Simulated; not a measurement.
An input for the program (GaS (GaSe-type monolayer)):

```yaml
crystal:
  lattice:
    - [3.5929788356, 0.0, 0.0]
    - [-1.7964894178, 3.1116109469, 0.0]
    - [0.0, 0.0, 32.5]
  atoms:
    - { symbol: Ga, position: [0.3333333333, 0.6666666667, 0.5380008101] }
    - { symbol: Ga, position: [0.3333333333, 0.6666666667, 0.4619991899] }
    - { symbol: S, position: [0.6666666667, 0.3333333333, 0.5718566028] }
    - { symbol: S, position: [0.6666666667, 0.3333333333, 0.4281433972] }
  periodic: [true, true, false]
kpoints:
  mp_grid: { grid: [6, 6, 1] }
  band_path:
    path:
      - [0.0, 0.0, 0.0]
      - [0.5, 0.0, 0.0]
      - [0.3333333333, 0.3333333333, 0.0]
      - [0.1, 0.1, 0.0]
    npoints: 1
hamiltonian:
  xc: hse06
  pseudopotentials: { kind: paw, paw: { folder: soft_1 } }
scf:
  occupations: { method: fixed }
  n_extra_bands: 5
output:
  eigenvalues: true
  write_density: true
  write_potential: true
  elf: true
  volumetric_format: npy
```

```sh
dft run input.yaml --threads 4 --pin off --max-ram 17510MiB --backend cpu --events-out ev --progress --plain --runs-dir out
```

Question: Estimate wall time and host memory on 4 threads of Arm Neoverse V2, shared host.

It took 67 s; on shared hardware allow 33 s to 2.2 min. Peak host memory was 4.7 GiB. The sizes that set the cost: 6985 plane waves a state, 7 irreducible k points and 17 SCF cycles.

Exact exchange couples every pair of k points and filled bands, so it costs far more than a semilocal run.

[Paths, hosts, dates, memory and timing lines, banners, echoed tables and standing remarks are left out of the program output.]

[Logs are printed without paths, hosts, clocks, repeated set-up lines and the standing remarks that a program may print on its own settings, such as how far it seeks lower states.]

[Runs of the session that timed out or met a known fault of the program may be left out.]

[Cells called generated may have been cut or substituted from an entry of the Crystallography Open Database or the Materials Project.]

[Hosts, paths, dates, database ids (printed as entryN), source tags and the programs' standing remarks are cut or masked in the printed files.]
